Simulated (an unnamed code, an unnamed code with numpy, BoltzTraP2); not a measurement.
# Band extrema and thermoelectric coefficients of Rb3SeBr (invented, antiperovskite type)

Aim: where do the bands of Rb3SeBr (invented, antiperovskite type) have their extrema, how heavy are electrons and holes, and what Seebeck coefficient follows?

Method: DFT PBEsol, scalar-relativistic, plane waves, PAW, in the unnamed code.

Most raw output is cut from this account.

### 1. The structure

The structure is cubic, space group Pm-3m (No. 221). Conventional cell: a = 7.000 Å, b = 7.000 Å, c = 7.000 Å, α = 90.00°, β = 90.00°, γ = 90.00°. Se has 6 Rb at 3.50 Å nearest. Nearest to Rb lie 2 Se at 3.50 Å. Farther neighbours and most contacts between anions are not listed.

### 2. A first look on a coarse mesh

A coarse mesh with broad smearing shows cheaply whether there is a gap and how far the cell is from rest. The later settings follow from it.

Input file input.yaml:

```yaml
crystal:
  lattice:
    - [7.0, 0.0, 0.0]
    - [0.0, 7.0, 0.0]
    - [0.0, 0.0, 7.0]
  atoms:
    - { symbol: Br, position: [0.0, 0.0, 0.0] }
    - { symbol: Se, position: [0.5, 0.5, 0.5] }
    - { symbol: Rb, position: [0.5, 0.5, 0.0] }
    - { symbol: Rb, position: [0.5, 0.0, 0.5] }
    - { symbol: Rb, position: [0.0, 0.5, 0.5] }
kpoints:
  mp_grid: { grid: [4, 4, 4] }
hamiltonian:
  xc: pbesol
scf:
  occupations: { method: gaussian, width: 0.1 }
output:
  forces: true
  stress: true
  eigenvalues: true
```

On the command line:

```sh
$ dft run input.yaml --threads 4 --pin off --max-ram 9216MiB --backend cpu --events-out ev --progress --plain --runs-dir out
```

It took 3.4 s on 4 threads of Intel Xeon Platinum 8488C (Sapphire Rapids), shared host; peak memory 0.7 GiB.

This step gave:

```
free energy                         : -17816.8317 eV
pressure                            : -1.470 GPa
energy per atom                     : -3563.3663 eV
volume per atom                     : 68.60 Å³
VBM k                               : 0, 0, 0
CBM k                               : 0, 0, 0
gap on the ground-state mesh        : 1.419 eV
direct gap on the ground-state mesh : 1.419 eV
```

The cell starts stretched (-1.5 GPa), and the mesh shows a gap of 1.42 eV.

### 3. Relaxing the structure

Gaps and masses hang on the geometry, which is therefore relaxed at this level first.

Changes to input.yaml since step 2:

```diff
@@ -16,3 +16,3 @@
 scf:
-  occupations: { method: gaussian, width: 0.1 }
+  occupations: { method: gaussian, width: 0.02 }
 output:
@@ -21 +21,6 @@
   eigenvalues: true
+relax:
+  adjacent_minimum: "off"
+  f_tol: 0.005
+  max_steps: 80
+  cell: { stress_tol: 0.05 }
```

Run time: 14 s. Hardware: 4 threads; peak memory 0.73 GiB; 49 s of CPU time.

Step by step:

| step | energy less that of the first step (eV) | largest force component (eV/Å) | pressure (GPa) | volume (Å³) |
| --- | --- | --- | --- | --- |
| 1 | 0.0000 | 0.0000 | -1.47 | 343.00 |
| 2 | -0.1393 | 0.0000 | -1.34 | 327.20 |
| 3 | -0.4310 | 0.0000 | -0.55 | 280.95 |
| 4 | -0.4541 | 0.0000 | 0.33 | 256.12 |
| 5 | -0.4618 | 0.0000 | -0.03 | 264.95 |
| 6* | -0.4605 | 0.0000 | -0.04 | 264.95 |

Relaxation steps marked * repeat the geometry before them on a plane-wave basis chosen anew for their cell, so energy and pressure can jump there.

Forces are held to the 48 operations that the run works with; a distortion that breaks them can't arise in this run.

| conventional cell, symmetrised | before | after | change |
| --- | --- | --- | --- |
| a (Å) | 7.000 | 6.423 | -8.2 % |
| b (Å) | 7.000 | 6.423 | -8.2 % |
| c (Å) | 7.000 | 6.423 | -8.2 % |
| volume (Å³/atom) | 68.60 | 52.99 | -22.8 % |

The relaxed structure:

```xyz
5
Lattice="6.4228 0.0000 0.0000 0.0000 6.4228 0.0000 0.0000 0.0000 6.4228" Properties=species:S:1:pos:R:3 pbc="T T T"
Br    0.0000    0.0000    0.0000
Se    3.2114    3.2114    3.2114
Rb    3.2114    3.2114    0.0000
Rb    3.2114    0.0000    3.2114
Rb    0.0000    3.2114    3.2114
```

This step gave:

```
free energy                         : -17817.2921 eV
pressure                            : -0.03625 GPa
energy per atom                     : -3563.4584 eV
volume per atom                     : 52.99 Å³
gap on the ground-state mesh        : 1.352 eV
direct gap on the ground-state mesh : 1.352 eV
```

The relaxation ends with a pressure of -0.04 GPa.

### 4. Relaxing the structure

This relaxation starts from the cell in which the run before ended, with a plane-wave basis chosen for that cell.

Changes to input.yaml since step 3:

```diff
@@ -2,5 +2,5 @@
   lattice:
-    - [7.0, 0.0, 0.0]
-    - [0.0, 7.0, 0.0]
-    - [0.0, 0.0, 7.0]
+    - [6.4227897347, 0.0, 0.0]
+    - [0.0, 6.4227897347, 0.0]
+    - [0.0, 0.0, 6.4227897347]
   atoms:
```

Elapsed: 4.2 s, on 4 threads; peak memory 0.65 GiB.

Little changed from the start: no atom moved by 0.005 Å and no cell edge by 0.1 %.

### 5. Tight relaxation

The runs that follow take small differences, which need a base closer to rest than an ordinary relaxation gives.

Changes to input.yaml since step 4:

```diff
@@ -16,3 +16,3 @@
 scf:
-  occupations: { method: gaussian, width: 0.02 }
+  occupations: { method: fixed }
 output:
@@ -23,4 +23,4 @@
   adjacent_minimum: "off"
-  f_tol: 0.005
-  max_steps: 80
-  cell: { stress_tol: 0.05 }
+  f_tol: 0.001
+  max_steps: 60
+  cell: { stress_tol: 0.01 }
```

Run time: 7.9 s. Hardware: 4 threads; peak memory 0.66 GiB; 27 s of CPU time.

Relaxation path:

| step | energy less that of the first step (eV) | largest force component (eV/Å) | pressure (GPa) | volume (Å³) |
| --- | --- | --- | --- | --- |
| 1 | 0.0000 | 0.0000 | -0.04 | 264.95 |
| 2 | -0.0001 | 0.0000 | -0.03 | 264.67 |
| 3 | -0.0001 | 0.0000 | 0.00 | 263.99 |
| 4* | -0.0001 | 0.0000 | 0.00 | 263.99 |

Relaxation steps marked * repeat the geometry before them on a plane-wave basis chosen anew for their cell, so energy and pressure can jump there.

Forces are held to the 48 operations that the run works with; a distortion that breaks them can't arise in this run.

| conventional cell, symmetrised | before | after | change |
| --- | --- | --- | --- |
| a (Å) | 6.423 | 6.415 | -0.1 % |
| b (Å) | 6.423 | 6.415 | -0.1 % |
| c (Å) | 6.423 | 6.415 | -0.1 % |
| volume (Å³/atom) | 52.99 | 52.80 | -0.4 % |

The relaxed structure:

```cif
data_structure
_symmetry_space_group_name_H-M 'P 1'
_symmetry_Int_Tables_number 1
_cell_length_a 6.4150
_cell_length_b 6.4150
_cell_length_c 6.4150
_cell_angle_alpha 90.000
_cell_angle_beta 90.000
_cell_angle_gamma 90.000
_cell_volume 263.99
loop_
_atom_site_label
_atom_site_type_symbol
_atom_site_fract_x
_atom_site_fract_y
_atom_site_fract_z
_atom_site_occupancy
Br1 Br 0.00000 0.00000 0.00000 1
Se2 Se 0.50000 0.50000 0.50000 1
Rb3 Rb 0.50000 0.50000 0.00000 1
Rb4 Rb 0.50000 0.00000 0.50000 1
Rb5 Rb 0.00000 0.50000 0.50000 1
```

Numbers from this step:

```
free energy                         : -17817.2923 eV
pressure                            : 2.72e-4 GPa
energy per atom                     : -3563.4585 eV
volume per atom                     : 52.80 Å³
gap on the ground-state mesh        : 1.350 eV
direct gap on the ground-state mesh : 1.350 eV
```

### 6. Band mesh and path

A mesh of 8×8×8 points at fixed density shows where the extrema lie and feeds the interpolation.

Input file input.yaml:

```yaml
crystal:
  lattice:
    - [6.4150028996, 0.0, 0.0]
    - [0.0, 6.4150028996, 0.0]
    - [0.0, 0.0, 6.4150028996]
  atoms:
    - { symbol: Br, position: [0.0, 0.0, 0.0] }
    - { symbol: Se, position: [0.5, 0.5, 0.5] }
    - { symbol: Rb, position: [0.5, 0.5, 0.0] }
    - { symbol: Rb, position: [0.5, 0.0, 0.5] }
    - { symbol: Rb, position: [0.0, 0.5, 0.5] }
kpoints:
  mp_grid: { grid: [4, 4, 4] }
  band_path:
    path:
      - [[0.0, 0.0, 0.0], [0.0, 0.5, 0.0], [0.5, 0.5, 0.0], [0.0, 0.0, 0.0], [0.5, 0.5, 0.5], [0.0, 0.5, 0.0]]
      - [[0.5, 0.5, 0.5], [0.5, 0.5, 0.0]]
    npoints: 8
hamiltonian:
  xc: pbesol
scf:
  occupations: { method: gaussian, width: 0.01 }
  n_extra_bands: 11
output:
  eigenvalues: true
  boltztrap: { nscf_kmesh: [8, 8, 8] }
checkpoint:
  read: start.run
  write: ck
  compress: false
  write_wavefunctions: false
  write_every: 100000
```

Run time: 7.7 s. Hardware: 4 threads; peak memory 0.66 GiB; 29 s of CPU time.

This step gave:

```yaml
free_energy: -17817.2926 eV
gap_on_the_ground_state_mesh: 1.349 eV
direct_gap_on_the_ground_state_mesh: 1.349 eV
```

The electronic bands at the labelled points (eV, zero at the Fermi level of the run; v1 is the highest filled band, c1 the lowest empty one):

| point | v4 | v3 | v2 | v1 | c1 | c2 | c3 | c4 |
| --- | --- | --- | --- | --- | --- | --- | --- | --- |
| Γ | -2.46 | -0.68 | -0.68 | -0.68 | 0.67 | 2.73 | 2.73 | 3.34 |
| halfway | -2.46 | -1.16 | -0.72 | -0.72 | 1.16 | 2.80 | 3.03 | 3.47 |
| X | -2.47 | -1.56 | -0.77 | -0.77 | 2.05 | 2.23 | 3.55 | 3.65 |
| halfway | -2.47 | -1.56 | -1.20 | -0.81 | 2.31 | 2.51 | 3.57 | 3.80 |
| M | -2.48 | -1.56 | -1.56 | -0.85 | 2.74 | 2.99 | 3.32 | 3.32 |
| halfway | -2.47 | -1.20 | -1.16 | -0.77 | 1.54 | 3.08 | 3.11 | 3.61 |
| Γ | -2.46 | -0.68 | -0.68 | -0.68 | 0.67 | 2.73 | 2.73 | 3.34 |
| halfway | -2.51 | -1.23 | -1.21 | -1.21 | 1.88 | 3.32 | 3.32 | 3.60 |
| R | -2.51 | -1.69 | -1.69 | -1.69 | 3.12 | 3.42 | 3.42 | 3.42 |
| halfway | -2.49 | -1.59 | -1.26 | -1.24 | 2.53 | 2.79 | 3.70 | 3.77 |
| X | -2.47 | -1.56 | -0.77 | -0.77 | 2.05 | 2.23 | 3.55 | 3.65 |
| jump to R | -2.51 | -1.69 | -1.69 | -1.69 | 3.12 | 3.42 | 3.42 | 3.42 |
| halfway | -2.50 | -1.62 | -1.62 | -1.30 | 2.91 | 3.28 | 3.38 | 3.38 |
| M | -2.48 | -1.56 | -1.56 | -0.85 | 2.74 | 2.99 | 3.32 | 3.32 |

The path shows a direct gap of 1.35 eV (valence top at Γ, conduction bottom at Γ).

### 7. Effective masses

The curvature is taken from levels at small steps around each extremum, in 13 directions and at two step lengths.

input.yaml, the sections that differ from step 6:

```yaml
kpoints:
  mp_grid: { grid: [4, 4, 4] }
output:
  eigenvalues: true
  eigenstates:
    kpoints:
      - [0.0, 0.0, 0.0]
      - [0.008167835, 0.0, 0.0]
      - [0.0, 0.008167835, 0.0]
      - [0.0, 0.0, 0.008167835]
      - [0.005775532, 0.005775532, 0.0]
      - [0.005775532, -0.005775532, 0.0]
      - [0.005775532, 0.0, 0.005775532]
      - [0.005775532, 0.0, -0.005775532]
      [... 98 more points cut here ...]
# crystal, hamiltonian, scf, checkpoint: as in step 6
```

Elapsed: 13 s, on 4 threads; peak memory 0.83 GiB.

This step gave:

```yaml
gap: 1.349 eV
least_direct_gap_at_the_extrema: 1.349 eV
```

Principal masses from central differences at 0.008 and 0.03 1/Å; none where several bands meet, where no mass tensor could be fitted or where the gap at the point is too small for a parabola. Band extrema:

| band | point | k1 | k2 | k3 | valleys in the zone | degeneracy | E - E_VBM (eV) | direct gap there (eV) | m1 (m_e) | m2 (m_e) | m3 (m_e) | DOS mass of one valley (m_e) | conductivity mass (m_e) | non-parabolicity (1/eV) |
| --- | --- | --- | --- | --- | --- | --- | --- | --- | --- | --- | --- | --- | --- | --- |
| conduction | Γ | 0 | 0 | 0 | 1 | 1 | 1.349 | 1.349 | 0.377 | 0.377 | 0.377 | 0.377 | 0.377 | - |
| valence | Γ | 0 | 0 | 0 | 1 | 3 | 0 | 1.349 | - | - | - | - | - | - |

Cartesian directions of the cell. Directional masses, by row:

| band | point | branch from the edge | offset from the edge (eV) | m along 100 (m_e) | m along 010 (m_e) | m along 001 (m_e) | m along 110 (m_e) | m along 101 (m_e) | m along 011 (m_e) | m along 111 (m_e) |
| --- | --- | --- | --- | --- | --- | --- | --- | --- | --- | --- |
| conduction | Γ | 1 | 0 | 0.376 | 0.376 | 0.376 | 0.377 | 0.377 | 0.377 | 0.377 |
| valence | Γ | 1 | 0 | 3.7 | 3.7 | 3.7 | 3.7 | 3.7 | 3.7 | 0.958 |
| valence | Γ | 2 | 0 | 3.7 | 3.7 | 3.7 | 0.7 | 0.7 | 0.7 | 0.958 |
| valence | Γ | 3 | 0 | 0.319 | 0.319 | 0.319 | 0.508 | 0.508 | 0.508 | 0.637 |

The band alignment (eV, zero at the valence-band maximum):

|  | energy (eV) |
| --- | --- |
| conduction Γ | 1.35 |
| valence Γ | 0.00 |
| valence Γ | 0.00 |
| valence Γ | 0.00 |

The refined gap is 1.349 eV, within a few meV of the value on the ground-state mesh. The valence top is threefold here, which spin–orbit coupling would split.

### 8. Transport from the interpolated bands

Boltzmann transport with one relaxation time: doping only moves the chemical potential, and τ drops out of the Seebeck and Hall coefficients.

This step: DFT PBEsol, scalar-relativistic, plane waves, PAW (unnamed code with numpy post-processing).

Numbers from this step:

```yaml
hole_density_of_states_mass_at_300_k: 4.12 m_e, all valleys
electron_density_of_states_mass_at_300_k: 0.42 m_e, all valleys; rough where light
gap_used: 1.349 eV
```

Rigid bands, constant relaxation time; rows that the mesh does not resolve are left out; x, y and z agree. Transport, by row, the first 40 of 48 rows:

| T (K) | doping (cm^-3, + holes) | mu - E_VBM (eV) | S x (uV/K) | sigma/tau x (1/(Ω m s)) | kappa_e/tau x (W/(m K s)) | S² sigma/tau x (W/(m K² s)) | R_H, B along z (cm³/C) | Lorenz number (1e-8 V²/K²) | conductivity mass (m_e) | minority/majority carriers | mean S with tau ~ 1/DOS (uV/K) |
| --- | --- | --- | --- | --- | --- | --- | --- | --- | --- | --- | --- |
| 300 | -1.00e21 | 2.067 | -16.5 | 4.39e19 | 3.22e14 | 1.19e10 | -0.00622 | 2.45 | 0.642 | 4.00e-36 | -6.7 |
| 300 | -3.00e20 | 1.718 | -27 | 1.69e19 | 1.22e14 | 1.24e10 | -0.0208 | 2.4 | 0.499 | 9.60e-30 | -9.4 |
| 300 | -1.00e20 | 1.533 | -55.2 | 6.50e18 | 4.44e13 | 1.98e10 | -0.0623 | 2.28 | 0.434 | 3.70e-26 | -31.8 |
| 300 | -3.00e19 | 1.426 | -114.5 | 2.02e18 | 1.27e13 | 2.64e10 | -0.209 | 2.1 | 0.419 | 7.80e-24 | -80.7 |
| 300 | -1.00e19 | 1.372 | -190.6 | 6.76e17 | 3.94e12 | 2.45e10 | -0.626 | 1.94 | 0.417 | 1.90e-22 | -150.8 |
| 300 | -3.00e18 | 1.332 | -287.3 | 2.03e17 | 1.14e12 | 1.67e10 | -2.09 | 1.87 | 0.417 | 3.00e-21 | -244.1 |
| 300 | -1.00e18 | 1.301 | -379.9 | 6.76e16 | 3.74e11 | 9.76e9 | -6.26 | 1.84 | 0.417 | 3.00e-20 | -335.5 |
| 300 | -1.00e17 | 1.24 | -577.4 | 6.76e15 | 3.72e10 | 2.25e9 | -62.6 | 1.83 | 0.417 | 3.10e-18 | -532.4 |
| 300 | 1.00e17 | 0.1977 | 892.2 | 2.39e15 | 1.46e10 | 1.90e9 | 26.3 | 2.03 | 1.18 | 3.10e-18 | 819.7 |
| 300 | 1.00e18 | 0.1381 | 693.9 | 2.39e16 | 1.46e11 | 1.15e10 | 2.63 | 2.03 | 1.18 | 3.10e-20 | 621.4 |
| 300 | 3.00e18 | 0.1097 | 599.3 | 7.18e16 | 4.38e11 | 2.58e10 | 0.875 | 2.03 | 1.18 | 3.50e-21 | 526.8 |
| 300 | 1.00e19 | 0.0782 | 495.8 | 2.39e17 | 1.46e12 | 5.89e10 | 0.26 | 2.03 | 1.18 | 3.10e-22 | 423.3 |
| 300 | 3.00e19 | 0.049 | 402 | 7.20e17 | 4.40e12 | 1.16e11 | 0.0843 | 2.04 | 1.17 | 3.30e-23 | 329.4 |
| 300 | 1.00e20 | 0.015 | 301.2 | 2.42e18 | 1.48e13 | 2.19e11 | 0.023 | 2.04 | 1.16 | 2.70e-24 | 228.6 |
| 300 | 3.00e20 | -0.0209 | 215 | 7.32e18 | 4.46e13 | 3.38e11 | 0.00582 | 2.03 | 1.15 | 2.20e-25 | 144.5 |
| 300 | 1.00e21 | -0.0722 | 133.9 | 2.39e19 | 1.40e14 | 4.28e11 | 6.64e-4 | 1.96 | 1.18 | 9.10e-27 | 85.7 |
| 600 | -1.00e21 | 2.063 | -32.8 | 4.40e19 | 6.43e14 | 4.74e10 | -0.00624 | 2.44 | 0.641 | 3.20e-18 | -13.3 |
| 600 | -3.00e20 | 1.71 | -54.3 | 1.66e19 | 2.30e14 | 4.91e10 | -0.0209 | 2.3 | 0.508 | 9.90e-15 | -22.3 |
| 600 | -1.00e20 | 1.52 | -103.3 | 6.30e18 | 7.86e13 | 6.73e10 | -0.0626 | 2.08 | 0.447 | 1.20e-12 | -65.9 |
| 600 | -3.00e19 | 1.399 | -185 | 1.97e18 | 2.25e13 | 6.73e10 | -0.208 | 1.91 | 0.43 | 4.00e-11 | -141.2 |
| 600 | -1.00e19 | 1.324 | -272.3 | 6.61e17 | 7.29e12 | 4.91e10 | -0.626 | 1.84 | 0.426 | 5.20e-10 | -225.7 |
| 600 | -3.00e18 | 1.256 | -373.4 | 1.99e17 | 2.16e12 | 2.77e10 | -2.09 | 1.81 | 0.425 | 6.50e-9 | -325.6 |
| 600 | -1.00e18 | 1.197 | -467.3 | 6.64e16 | 7.17e11 | 1.45e10 | -6.26 | 1.8 | 0.425 | 6.10e-8 | -419.1 |
| 600 | -1.00e17 | 1.077 | -665.4 | 6.64e15 | 7.16e10 | 2.94e9 | -62.6 | 1.8 | 0.425 | 6.20e-6 | -617 |
| 600 | 1.00e17 | 0.4569 | 978.6 | 2.28e15 | 2.03e10 | 2.19e9 | 10.6 | 1.49 | 1.23 | 6.20e-6 | 937.2 |
| 600 | 1.00e18 | 0.3378 | 780.2 | 2.28e16 | 2.02e11 | 1.39e10 | 1.06 | 1.47 | 1.23 | 6.20e-8 | 740.6 |
| 600 | 3.00e18 | 0.2809 | 685.5 | 6.85e16 | 6.05e11 | 3.22e10 | 0.353 | 1.47 | 1.23 | 6.90e-9 | 646 |
| 600 | 1.00e19 | 0.2185 | 581.8 | 2.28e17 | 2.02e12 | 7.72e10 | 0.105 | 1.47 | 1.24 | 6.20e-10 | 542.5 |
| 600 | 3.00e19 | 0.1613 | 487.3 | 6.84e17 | 6.04e12 | 1.62e11 | 0.0347 | 1.47 | 1.24 | 6.80e-11 | 448.6 |
| 600 | 1.00e20 | 0.0974 | 384.2 | 2.28e18 | 2.01e13 | 3.36e11 | 0.00989 | 1.47 | 1.24 | 5.90e-12 | 347.3 |
| 600 | 3.00e20 | 0.0362 | 291 | 6.80e18 | 5.99e13 | 5.76e11 | 0.00287 | 1.47 | 1.24 | 6.00e-13 | 259.7 |
| 600 | 1.00e21 | -0.0408 | 191.3 | 2.22e19 | 1.96e14 | 8.12e11 | 5.59e-4 | 1.47 | 1.27 | 4.10e-14 | 178.4 |
| 900 | -1.00e21 | 2.056 | -48.6 | 4.40e19 | 9.49e14 | 1.04e11 | -0.00625 | 2.4 | 0.641 | 4.00e-12 | -19.9 |
| 900 | -3.00e20 | 1.696 | -81.5 | 1.62e19 | 3.25e14 | 1.08e11 | -0.021 | 2.22 | 0.521 | 1.40e-9 | -38.3 |
| 900 | -1.00e20 | 1.498 | -142.6 | 6.06e18 | 1.08e14 | 1.23e11 | -0.0629 | 1.98 | 0.465 | 5.30e-8 | -96.2 |
| 900 | -3.00e19 | 1.357 | -232.4 | 1.89e18 | 3.15e13 | 1.02e11 | -0.209 | 1.85 | 0.447 | 1.10e-6 | -182.8 |
| 900 | -1.00e19 | 1.257 | -322.8 | 6.37e17 | 1.03e13 | 6.64e10 | -0.628 | 1.8 | 0.442 | 1.20e-5 | -271.8 |
| 900 | -3.00e18 | 1.159 | -424.9 | 1.92e17 | 3.11e12 | 3.46e10 | -2.09 | 1.8 | 0.441 | 1.40e-4 | -373.5 |
| 900 | -1.00e18 | 1.072 | -518.3 | 6.41e16 | 1.12e12 | 1.72e10 | -6.27 | 1.94 | 0.44 | 0.0013 | -467.4 |
| 900 | -1.00e17 | 0.9011 | -643.8 | 7.40e15 | 9.03e11 | 3.07e9 | -52.5 | 13.6 | - | 0.1 | -654.4 |

Mean of the diagonal. Table of Seebeck coefficient by p-type doping:

| p-type doping (cm^-3) | 300 K (μV/K) | 600 K (μV/K) | 900 K (μV/K) |
| --- | --- | --- | --- |
| 1.0e17 | 892 | 979 | 549 |
| 1.0e18 | 694 | 780 | 805 |
| 3.0e18 | 599 | 686 | 717 |
| 1.0e19 | 496 | 582 | 614 |
| 3.0e19 | 402 | 487 | 520 |
| 1.0e20 | 301 | 384 | 416 |
| 3.0e20 | 215 | 291 | 321 |
| 1.0e21 | 134 | 191 | 218 |

[end of part 1 of 2]

[Launcher and loader lines and one remark on files are left out of these logs.]

[Logs are printed without paths, hosts, clocks, repeated set-up lines and the standing remarks that a program may print on its own settings, such as how far it seeks lower states.]

[Hosts, paths, dates, database ids (printed as entryN), source tags and the programs' standing remarks are cut or masked in the printed files.]
